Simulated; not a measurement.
# NaGeCl3 (model cell, started as cubic perovskite with Ge in the octahedra): a soft mode frozen in

Wanted: the energy along a soft mode of NaGeCl3 (model cell, started as cubic perovskite with Ge in the octahedra) and the structure at the end.

Main program and level: unnamed code; DFT PBEsol, scalar-relativistic, plane waves, PAW; PAW set soft_1.

The structure was built from a prototype and need not be the compound's stable phase.

### 1. The structure

It takes space group Pm-3m (No. 221, cubic). The conventional cell has a = 5.127 Å, b = 5.127 Å, c = 5.127 Å, α = 90.00°, β = 90.00°, γ = 90.00°. Nearest to Na lie 12 Cl at 3.63 Å. Nearest to Ge lie 6 Cl at 2.56 Å. Nearest to Cl lie 2 Ge at 2.56 Å. Farther neighbours and most contacts between anions are not listed.

### 2. Response at finite wavevector

The cell comes from relaxations at this level that are not shown. Stability and thermal properties need the whole zone. Linear response on a 2×2×2 q mesh gives force constants as far as a supercell of that size would, and the tensors from the zone-centre run are typed in so that the long-range dipole term is interpolated apart.

input.yaml reads:

```yaml
crystal:
  lattice:
    - [5.1274103071, 0.0, 0.0]
    - [0.0, 5.1274103071, 0.0]
    - [0.0, 0.0, 5.1274103071]
  atoms:
    - { symbol: Na, position: [0.0, 0.0, 0.0] }
    - { symbol: Ge, position: [0.5, 0.5, 0.5] }
    - { symbol: Cl, position: [0.5, 0.5, 0.0] }
    - { symbol: Cl, position: [0.5, 0.0, 0.5] }
    - { symbol: Cl, position: [0.0, 0.5, 0.5] }
kpoints:
  mp_grid: { grid: [12, 12, 12] }
hamiltonian:
  xc: pbesol
  pseudopotentials: { kind: paw, paw: { folder: soft_1 }, xc_functional: pbe }
scf:
  occupations: { method: fixed }
output:
  eigenvalues: true
phonons:
  method: dfpt
  qmesh: [2, 2, 2]
  temperatures: { t_max: 1000, t_step: 50 }
  qpath:
    path:
      - [[0.0, 0.0, 0.0], [0.0, 0.5, 0.0], [0.5, 0.5, 0.0], [0.0, 0.0, 0.0], [0.5, 0.5, 0.5], [0.0, 0.5, 0.0]]
      - [[0.5, 0.5, 0.5], [0.5, 0.5, 0.0]]
    npoints: 10
  non_analytic_term:
    high_frequency_dielectric_tensor: [[7.5307, 0.0, 0.0], [0.0, 7.5307, 0.0], [0.0, 0.0, 7.5307]]
    born_effective_charges:
      - { species: Na, tensor: [[1.3094, 0.0, 0.0], [0.0, 1.3094, 0.0], [0.0, 0.0, 1.3094]] }
      - { species: Ge, tensor: [[5.0496, 0.0, 0.0], [0.0, 5.0496, 0.0], [0.0, 0.0, 5.0496]] }
      - { species: Cl, tensor: [[-0.545, 0.0, 0.0], [0.0, -0.545, 0.0], [0.0, 0.0, -5.269]] }
      - { species: Cl, tensor: [[-0.545, 0.0, 0.0], [0.0, -5.269, 0.0], [0.0, 0.0, -0.545]] }
      - { species: Cl, tensor: [[-5.269, 0.0, 0.0], [0.0, -0.545, 0.0], [0.0, 0.0, -0.545]] }
    source: "zone-centre run at this cell"
```

The run is started by

```bash
$ dft run input.yaml --threads 8 --pin off --max-ram 16384MiB --backend cpu --events-out ev --progress --plain --runs-dir out
```

Numbers of over 12 decimals in the logs are rounded to 6 here.

The program printed:

```text
Engine: dft, aarch64-unknown-linux-gnu
Pseudopotentials: kind: paw
Pseudopotential: Na, paw, valence charge 9, recommended cutoff 420 eV (normal), soft_1/Na.paw
Pseudopotential: Ge, paw, valence charge 14, recommended cutoff 420 eV (normal), soft_1/Ge.paw
Pseudopotential: Cl, paw, valence charge 7, recommended cutoff 420 eV (normal), soft_1/Cl.paw
Functional definition: PBEsol
  exchange = pbesol_x
  correlation = pbesol_c
Crystal: 5 atoms, lattice volume = 134.801 Å³
Basis set: ecut = 420 eV, 2601 PW (Γ), exchange–correlation on 72×72×72 points (8 copies of the dense FFT grid, shifted against one another)
Bands: 27, of which v1, the nominal top of the filled ones, is band 22 counted from 1 (21 counted from 0)
Symmetry: 48 space group operations
k-points: 84 of 1728
Non-local potential: Na, projectors of the file, l = 0: 3, l = 1: 2, l = 2: 1
Non-local potential: Ge, projectors of the file, l = 0: 2, l = 1: 2, l = 2: 3, l = 3: 1
Non-local potential: Cl, projectors of the file, l = 0: 2, l = 1: 2, l = 2: 1
PAW form: soft (Blöchl's): semilocal exchange-correlation on the pseudo side does not see the compensation charge
PAW frozen core: Na, regenerated for the run's functional, and the local potential with it (the file was generated under x = pbe(κ = 0.804, μ = 0.219515), c = pbe(β = 0.066725))
PAW frozen core: Ge, regenerated for the run's functional, and the local potential with it (the file was generated under x = pbe(κ = 0.804, μ = 0.219515), c = pbe(β = 0.066725))
PAW frozen core: Cl, regenerated for the run's functional, and the local potential with it (the file was generated under x = pbe(κ = 0.804, μ = 0.219515), c = pbe(β = 0.066725))
PAW one-centre angular grid: Na, 110 points (default); XC on 64 Gauss nodes
PAW one-centre angular grid: Ge, 590 points (default); XC on 64 Gauss nodes
PAW one-centre angular grid: Cl, 110 points (default); XC on 64 Gauss nodes
Initial density: superposition of atomic densities (chi_scale 0.1, normalization cell, long waves kept (reshape's long-wave potential 0.02 eV rms))
Initial wavefunctions: pseudopotential atomic-orbital guess
Functional: x = pbesol(κ = 0.804, μ = 0.123457), c = pbesol(β = 0.046)
SCF iter   1: F=—  HF=-8918.521809 eV  |F-HF|=—  |Δ(HF+E_count)|=         —  Δρ=5.03e-2  dr2=2.94e0  ethr=3.10e-3  ⟨swp⟩=5.1  Hψ=9374  notcnv=0  defer=214
preconditioner: auto → Resta (q_TF=auto, 2.264 Å⁻¹)  ε∞=3.7  [insulator: Δε(μ)=0.000 eV  Ē_g=9.900 eV  n_scr=26 (ndim 8)  ℏωp=16.3 eV  f_vac=0.027  ε∞_Penn≈3.7]
SCF iter   2: F=—  HF=-8917.357568 eV  |F-HF|=—  |Δ(HF+E_count)|=    1.16e0  Δρ=1.79e-2  dr2=4.79e-1  ethr=3.10e-3  ⟨swp⟩=3.0  Hψ=5292  notcnv=0  defer=217
SCF iter   3: F=—  HF=-8917.171670 eV  |F-HF|=—  |Δ(HF+E_count)|=   1.86e-1  Δρ=6.01e-3  dr2=6.67e-2  ethr=1.09e-3  ⟨swp⟩=2.6  Hψ=4255  notcnv=0  defer=240
SCF iter   4: F=—  HF=-8917.159066 eV  |F-HF|=—  |Δ(HF+E_count)|=   1.26e-2  Δρ=2.19e-3  dr2=8.14e-3  ethr=1.51e-4  ⟨swp⟩=3.0  Hψ=4055  notcnv=0  defer=246
SCF iter   5: F=—  HF=-8917.158062 eV  |F-HF|=—  |Δ(HF+E_count)|=   1.00e-3  Δρ=7.78e-4  dr2=8.99e-4  ethr=1.85e-5  ⟨swp⟩=2.6  Hψ=4198  notcnv=0  defer=248
SCF iter   6: F=—  HF=-8917.158500 eV  |F-HF|=—  |Δ(HF+E_count)|=   4.38e-4  Δρ=1.29e-4  dr2=2.54e-5  ethr=2.04e-6  ⟨swp⟩=2.0  Hψ=3924  notcnv=0  defer=248
SCF iter   7: F=—  HF=-8917.158548 eV  |F-HF|=—  |Δ(HF+E_count)|=   4.79e-5  Δρ=5.59e-5  dr2=4.47e-6  ethr=5.77e-8  ⟨swp⟩=2.0  Hψ=3933  notcnv=0  defer=248
SCF iter   8: F=—  HF=-8917.158546 eV  |F-HF|=—  |Δ(HF+E_count)|=   2.35e-6  Δρ=1.19e-5  dr2=3.26e-7  ethr=1.01e-8  ⟨swp⟩=2.0  Hψ=4045  notcnv=0  defer=205
SCF iter   9: F=—  HF=-8917.158549 eV  |F-HF|=—  |Δ(HF+E_count)|=   3.06e-6  Δρ=3.44e-6  dr2=2.22e-8  ethr=7.41e-10  ⟨swp⟩=2.0  Hψ=4040  notcnv=0  defer=147
SCF iter  10: F=—  HF=-8917.158549 eV  |F-HF|=—  |Δ(HF+E_count)|=   4.12e-8  Δρ=5.99e-7  dr2=6.40e-10  ethr=5.05e-11  ⟨swp⟩=2.0  Hψ=3944  notcnv=0  defer=148
SCF iter  11: F=—  HF=-8917.158549 eV  |F-HF|=—  |Δ(HF+E_count)|=   2.37e-9  Δρ=2.15e-7  dr2=7.36e-11  ethr=1.46e-12  ⟨swp⟩=2.0  Hψ=3920  notcnv=0  defer=148
SCF iter  12: F=-8917.158549 eV  HF=-8917.158549 eV  |F-HF|=3.64e-12  |Δ(HF+E_count)|=  2.76e-10  Δρ=4.74e-8  dr2=5.21e-12  ethr=1.00e-12  ⟨swp⟩=15.4  Hψ=14758  notcnv=0
SCF 1 converged in 12 iterations: F = -8917.158549 eV  dr2 = 5.21e-12
  greatest PAW one-centre occupation: 0.999 electrons in one spin orbital (limit 2), on the Na atom at site 0 (counted from 0), in its partial waves of l = 0
NSCF: frozen V_eff on 84 k-points
NSCF: frozen V_eff on 343 k-points
DFPT response loops at q = (0, 0, 0) (fractional): preconditioner auto → none (the input reference at scf.mixing.eps_inf says where Resta's filter doesn't serve); β = 0.50; Broyden in place of MSR1
NSCF: frozen V_eff on 686 k-points
DFPT response loops at q = (0, 0, -0.5) (fractional): mixed as the last ones told, above
NSCF: frozen V_eff on 686 k-points
DFPT response loops at q = (0, -0.5, -0.5) (fractional): mixed as the last ones told, above
NSCF: frozen V_eff on 686 k-points
DFPT response loops at q = (-0.5, -0.5, -0.5) (fractional): mixed as the last ones told, above
SCF converged after 12 iterations
Free energy (F): -8917.158549 eV
Harris-Foulkes:  -8917.158549 eV  (|F-HF|=3.64e-12)
Internal energy: -8917.158549 eV  (E = F + TS)
E sigma→0 (E₀):  -8917.158549 eV
Fermi energy:    4.571986 eV
--- Per-component energies (eV) ---
  E_band       = -514.014513
  E_kinetic    = 660.773543
  E_local      = -5011.220536  (includes V_loc(G=0)·N_el)
  E_nonlocal   = 585.948506
  E_hartree    = 2046.687214
  E_xc         = -427.101896
  E_vxc        = -460.395837  (∫ρ·V_xc dr)
  E_paw        = -4171.552038  (= ΣΔE_a)
  E_vpaw       = -382.494929  (= ΣTr[D̂ρ^β])
  E_aug_tail   = 0.000331  (compensation charges beyond the density's cutoff)
  E_ewald      = -2601.901603
  E_core_change = 1.207928  (= ΣΔE_core)
  E_smearing   = -0.000000  (= −TS)
  E_closure    = -0.000000  (closes the sum)
  Σ components = -8917.158549   (vs F -8917.158549, Δ=0.00e0)
--- Band table (eV; the first three rows and the last of 84) ---
  k-point 0: bands = [... 18 lower, 0.6925, 0.7739, 0.7739, 0.7739, 5.4119, 9.4622, 9.4622, 9.4705, ... 1 higher]
  k-point 1: bands = [... 18 lower, 0.6807, 0.7632, 0.7632, 0.7768, 5.4892, 9.4169, 9.4478, 9.4478, ... 1 higher]
  k-point 2: bands = [... 18 lower, 0.6490, 0.7508, 0.7508, 0.8157, 5.7097, 9.0408, 9.2681, 9.4112, ... 1 higher]
  k-point 83: bands = [... 18 lower, 1.3479, 1.3479, 1.3479, 4.5720, 4.9197, 4.9197, 4.9197, 6.3794, ... 1 higher]
--- Phonons (Γ-DFPT): 4 representative perturbations + reference (Σ response iterations 12) ---
  ASR residual: 5.850e-5 → 0.000e0 eV/Å²; symmetrization residual: 5.549e-6 eV/Å²
  ASR residual per site (eV/Å²): 5.85e-5 1.68e-5 3.51e-5 3.51e-5 3.51e-5
  Γ frequencies (cm⁻¹): -89.48 -89.48 -89.48 0.00 0.00 0.00 15.84 15.84 15.84 34.58 34.58 34.58 103.34 103.34 103.34
--- Phonons (arbitrary-q DFPT): 4 irreducible q on the 2×2×2 mesh ---
  q = [0.0000, 0.0000, 0.0000] (star 1, of the zone-centre solve; hermiticity 1.78e-5, symmetrization 9.42e-12): -89.48 -89.48 -89.48 -0.00 -0.00 -0.00 15.84 15.84 15.84 34.58 34.58 34.58 103.34 103.34 103.34
  q = [0.0000, 0.0000, -0.5000] (star 3, 9 solved perturbations in 2646 linear systems a pass and spin channel, the states on 343 of 1728 k-point pairs; hermiticity 1.54e-6, symmetrization 2.08e-9): -82.21 -82.21 -20.44 -20.44 42.48 42.48 55.71 64.58 68.07 69.74 69.74 88.06 88.06 185.18 256.58
  q = [0.0000, -0.5000, -0.5000] (star 3, 9 solved perturbations in 2646 linear systems a pass and spin channel, the states on 343 of 1728 k-point pairs; hermiticity 1.73e-6, symmetrization 2.01e-8): -79.42 -79.42 -74.17 -71.02 51.64 57.92 57.92 72.31 73.83 73.83 118.62 186.09 186.09 231.52 262.15
  q = [-0.5000, -0.5000, -0.5000] (star 1, 4 solved perturbations in 931 linear systems a pass and spin channel, the states on 343 of 1728 k-point pairs; hermiticity 7.21e-7, symmetrization 4.06e-10): -83.49 -83.49 -83.49 -74.19 -74.19 -74.19 124.07 124.07 124.07 177.21 177.21 177.21 231.12 231.12 268.96
  sum rule: each row above includes the acoustic sum rule's correction from the zone centre's row sums; it moved no ω² by more than (0.83 cm⁻¹)²
  mesh force constants: q→R imaginary residual 8.03e-18; ASR residual 5.850e-5 → 0.000e0 eV/Å²; symmetrization residual 5.329e-15 eV/Å²
  interpolated dispersion: 63 rows × 15 modes
  density of states and harmonic sums: on the 12×12×12 q-mesh, interpolated from the force constants of a 2×2×2 supercell (with the dipole–dipole term of supplied tensors)
  largest difference from the sums on the solved wave vectors: F 1.01e-1 eV, S 1.12e-4 and C_V 5.68e-5 eV/K
  zero-point energy: 0.075838 eV/cell   skipped modes (ω ≤ 0): 386, of them read as no rigid motion or as one in doubt: 383 (4.624e0 modes/cell left out, lowest -89.48 cm⁻¹)   left out of the sums: 3.08e-1 of the cell's modes: C_V's classical limit lies that fraction below 3 k_B per atom; for a crystal, a wire or a layer, F and S can be off by more, and a phonons.interpolated_qmesh denser along its periods is the remedy for the sampling
```

The job ended after 5 min (8 threads of Arm Neoverse V1, shared host; peak memory 3 GiB).

The column dr2 measures how far the density is from self-consistency, as an energy; F and HF (Harris–Foulkes) agree once it is small.

This step gave:

```
gap on the k-mesh                                       : 0.3477 eV
volume per atom                                         : 26.96 Å³
sum-rule residual before enforcement                    : 5.85e-5 eV/Å²
lowest frequency on the path                            : -89.48 cm⁻¹
point group                                             : m-3m
highest frequency on the path or at a solved wavevector : 269 cm⁻¹
highest optical mode at the zone centre (no LO-TO term) : 103.3 cm⁻¹
lowest optical zone-centre mode                         : -89.48 cm⁻¹
lowest mode on the q mesh (acoustic modes at Γ apart)   : -89.48 cm⁻¹
```

Frequencies (cm⁻¹) solved at each irreducible wavevector; negative means imaginary. Frequencies by wavevector, by row:

```tsv
q in reciprocal lattice units	star	mode 1	mode 2	mode 3	mode 4	mode 13	mode 14	mode 15
0 0 0	1	-89.5	-89.5	-89.5	0	103.3	103.3	103.3
0 0 -0.5	3	-82.2	-82.2	-20.4	-20.4	88.1	185.2	256.6
0 -0.5 -0.5	3	-79.4	-79.4	-74.2	-71	186.1	231.5	262.1
-0.5 -0.5 -0.5	1	-83.5	-83.5	-83.5	-74.2	231.1	231.1	269
```

Interpolated from a 2×2×2 q mesh, with the LO-TO term (at Γ the limit along the path; where Γ stands inside the path, tables give the limit on arrival). Phonon branches along the path, in cm⁻¹:

```tsv
point	branch 1	branch 2	branch 3	branch 4	branch 12	branch 13	branch 14	branch 15
Γ	-90	-90	-84	0	102	103	103	243
halfway	-86	-86	-47	2	98	98	145	250
X	-82	-82	-20	-20	88	88	185	257
halfway	-82	-77	-54	-50	142	176	185	257
M	-79	-79	-74	-71	186	186	232	262
halfway	-82	-78	-61	-34	126	144	166	242
Γ	-90	-90	-84	0	102	103	103	243
halfway	-79	-79	-66	-43	145	167	167	237
R	-84	-84	-84	-74	177	231	231	269
halfway	-80	-79	-68	-56	168	183	184	257
X	-82	-82	-20	-20	88	88	185	257
jump to R	-84	-84	-84	-74	177	231	231	269
halfway	-81	-81	-78	-74	182	182	231	263
M	-79	-79	-74	-71	186	186	232	262
```

Symmetry leaves 4 wavevectors to solve. The lowest mode among them, the acoustic zeros apart, lies at Γ and is imaginary, 89.5i cm⁻¹, so the energy falls along it.

### 3. The mode frozen in, largest atomic shift 0 Å

The mode followed lies at q = (-0.5, -0.5, -0.5) with frequency 83.5i cm⁻¹ and is 3-fold degenerate, one of the unstable modes though not the softest. At small amplitude the distorted cell has space group no. 166 by a symmetry search on the positions. The undistorted cell that holds it gives the zero of energy on the same k mesh.

System of this step: NaGeCl3 (model cell, started as cubic perovskite with Ge in the octahedra). Symmetry: Pm-3m, No. 221, cubic system. The conventional cell has a = 5.127 Å, b = 5.127 Å, c = 5.127 Å, α = 90.00°, β = 90.00°, γ = 90.00°. Nearest to Na lie 12 Cl at 3.63 Å. Nearest to Ge lie 6 Cl at 2.56 Å. Nearest to Cl lie 2 Ge at 2.56 Å. Farther neighbours and most contacts between anions are not listed.

input.yaml reads:

```yaml
crystal:
  lattice:
    - [5.1274103071, 5.1274103071, 0.0]
    - [5.1274103071, 0.0, 5.1274103071]
    - [5.1274103071, 0.0, -5.1274103071]
  atoms:
    - { symbol: Na, position: [0.0, 0.5, 0.5] }
    - { symbol: Na, position: [0.0, 0.0, 1.0] }
    - { symbol: Ge, position: [0.5, 0.25, 0.75] }
    - { symbol: Ge, position: [0.5, 0.75, 0.25] }
    - { symbol: Cl, position: [0.5, 0.0, 1.0] }
    - { symbol: Cl, position: [0.5, 0.5, 0.5] }
    - { symbol: Cl, position: [0.0, 0.5, 0.0] }
    - { symbol: Cl, position: [0.0, 0.0, 0.5] }
    - { symbol: Cl, position: [0.5, 0.0, 0.5] }
    - { symbol: Cl, position: [0.5, 0.5, 0.0] }
kpoints:
  mp_grid: { grid: [10, 10, 10] }
hamiltonian:
  xc: pbesol
  pseudopotentials: { kind: paw, paw: { folder: soft_1 }, xc_functional: pbe }
scf:
  occupations: { method: gaussian, width: 0.02 }
output:
  forces: true
  stress: true
  eigenvalues: true
```

The program printed:

```text
[...]
Crystal: 10 atoms, lattice volume = 269.603 Å³
Basis set: ecut = 420 eV, 5209 PW (Γ), exchange–correlation on 100×100×100 points (8 copies of the dense FFT grid, shifted against one another)
Bands: 54, of which v1, the nominal top of the filled ones, is band 44 counted from 1 (43 counted from 0)
Symmetry: 96 space group operations
[...]
k-points: 47 of 1000
[...]
k-point 0: bands = [... 40 lower, 1.3477, 1.3477, 1.3477, 4.5719, 4.9196, 4.9196, 4.9196, 5.4118, ... 4 higher]
  k-point 1: bands = [... 40 lower, 1.3097, 1.3097, 1.3296, 4.0528, 5.0655, 5.0655, 5.4306, 5.4950, ... 4 higher]
  k-point 2: bands = [... 40 lower, 1.2249, 1.2249, 1.2778, 3.3923, 5.4606, 5.4606, 5.7293, 6.0655, ... 4 higher]
  k-point 46: bands = [... 40 lower, 0.9234, 1.1373, 2.2531, 2.5668, 5.7032, 5.8496, 7.0632, 7.3117, ... 4 higher]
[key lines of the parts left out:]
SCF converged after 9 iterations
Free energy (F): -17834.317419 eV
Fermi energy:    4.745142 eV
P = ⅓ Tr σ = -0.0024 GPa (-0.024 kbar)
```

Elapsed: 6 s, on 8 threads; peak memory 1.2 GiB.

This step gave:

```
pressure                         : -0.002401 GPa
energy from the undistorted cell : 0 meV/atom
```

At this level the gap is 0.35 eV on the k-mesh of the self-consistent run, which can miss the band edges.

### 4. The mode frozen in, largest atomic shift 0.6 Å

The atoms are moved along the unstable eigenvector, the largest shift by 0.6 Å, with the cell fixed.

input.yaml, the sections that differ from step 3:

```yaml
crystal:
  lattice:
    - [5.1274103071, 5.1274103071, 0.0]
    - [5.1274103071, 0.0, 5.1274103071]
    - [5.1274103071, 0.0, -5.1274103071]
  atoms:
    - { symbol: Na, position: [-0.0675604527, 0.5337802263, 0.601340679] }
    - { symbol: Na, position: [0.0675604527, -0.0337802263, 0.898659321] }
    - { symbol: Ge, position: [0.5, 0.25, 0.75] }
    - { symbol: Ge, position: [0.5, 0.75, 0.25] }
    - { symbol: Cl, position: [0.5126957901, -0.0126957901, 0.9873042099] }
    - { symbol: Cl, position: [0.4873042099, 0.5126957901, 0.5126957901] }
    - { symbol: Cl, position: [0.0, 0.5, -0.0126957901] }
    - { symbol: Cl, position: [0.0, 0.0, 0.5126957901] }
    - { symbol: Cl, position: [0.4873042099, 0.0, 0.5126957901] }
    - { symbol: Cl, position: [0.5126957901, 0.5, -0.0126957901] }
# kpoints, hamiltonian, scf, output: as in step 3
```

The program printed:

```text
[...]
Crystal: 10 atoms, lattice volume = 269.603 Å³
Basis set: ecut = 420 eV, 5209 PW (Γ), exchange–correlation on 100×100×100 points (8 copies of the dense FFT grid, shifted against one another)
Bands: 54, of which v1, the nominal top of the filled ones, is band 44 counted from 1 (43 counted from 0)
Symmetry: 12 space group operations
[...]
k-points: 116 of 1000
[...]
k-point 0: bands = [... 40 lower, 1.2354, 1.2354, 1.3043, 4.3946, 4.8342, 4.8619, 4.8619, 5.6064, ... 4 higher]
  k-point 1: bands = [... 40 lower, 1.1977, 1.1977, 1.2871, 3.9281, 5.0059, 5.0059, 5.2915, 5.6868, ... 4 higher]
  k-point 2: bands = [... 40 lower, 1.1137, 1.1137, 1.2382, 3.2965, 5.3964, 5.3964, 5.8686, 5.9400, ... 4 higher]
  k-point 115: bands = [... 40 lower, 0.9549, 0.9629, 2.2033, 2.2779, 5.6799, 5.9368, 7.3700, 7.4603, ... 4 higher]
[key lines of the parts left out:]
SCF converged after 11 iterations
Free energy (F): -17834.502111 eV
Fermi energy:    4.614363 eV
P = ⅓ Tr σ = 0.3984 GPa (3.984 kbar)
```

Wall time 16 s (8 threads); peak memory 1.7 GiB.

Numbers from this step:

```
pressure                         : 0.3984 GPa
gap on the k-mesh                : 0.4396 eV
energy from the undistorted cell : -18.47 meV/atom
```

The energy, extrapolated to zero smearing, is -18.47 meV/atom against the undistorted cell.

The run ends at a pressure of 0.40 GPa, with forces up to 0.21 eV/Å.

### 5. Energy along the mode, all amplitudes (two of the runs are shown above)

An imaginary frequency means negative curvature, so the energy should fall and then rise again as anharmonic terms take over.

This step gave:

* depth at the lowest point sampled: 18.47 meV/atom
* largest atomic shift at that point: 0.6 Å

Table of energy from the parent by largest atomic shift:

```tsv
largest atomic shift (Å)	energy from the parent (meV/atom)
0.000	0
0.040	-0.104
0.080	-0.417
0.140	-1.27
0.220	-3.08
0.320	-6.31
0.450	-11.7
0.600	-18.5
```

Displacement at unit largest shift by atom:

```tsv
atom	x (Å)	y (Å)	z (Å)	size
Na1	0.577	-0.577	-0.577	0.999
Na2	-0.577	0.577	0.577	0.999
Ge3	0.000	0.000	0.000	0.000
Ge4	0.000	0.000	0.000	0.000
Cl5	-0.108	0.108	0.000	0.153
Cl6	0.108	-0.108	0.000	0.153
Cl7	-0.108	0.000	0.108	0.153
Cl8	0.108	0.000	-0.108	0.153
Cl9	0.000	-0.108	-0.108	0.153
Cl10	0.000	0.108	0.108	0.153
```

The lowest of the steps tried is the last one, at 0.6 Å, 18.5 meV/atom below the parent; the bottom of the well need not coincide with a step.

(Continued in part 2 of 2.)

[Logs are printed without paths, hosts, clocks, repeated set-up lines and the standing remarks that a program may print on its own settings, such as how far it seeks lower states.]

[Hosts, paths, dates, database ids (printed as entryN), source tags and the programs' standing remarks are cut or masked in the printed files.]
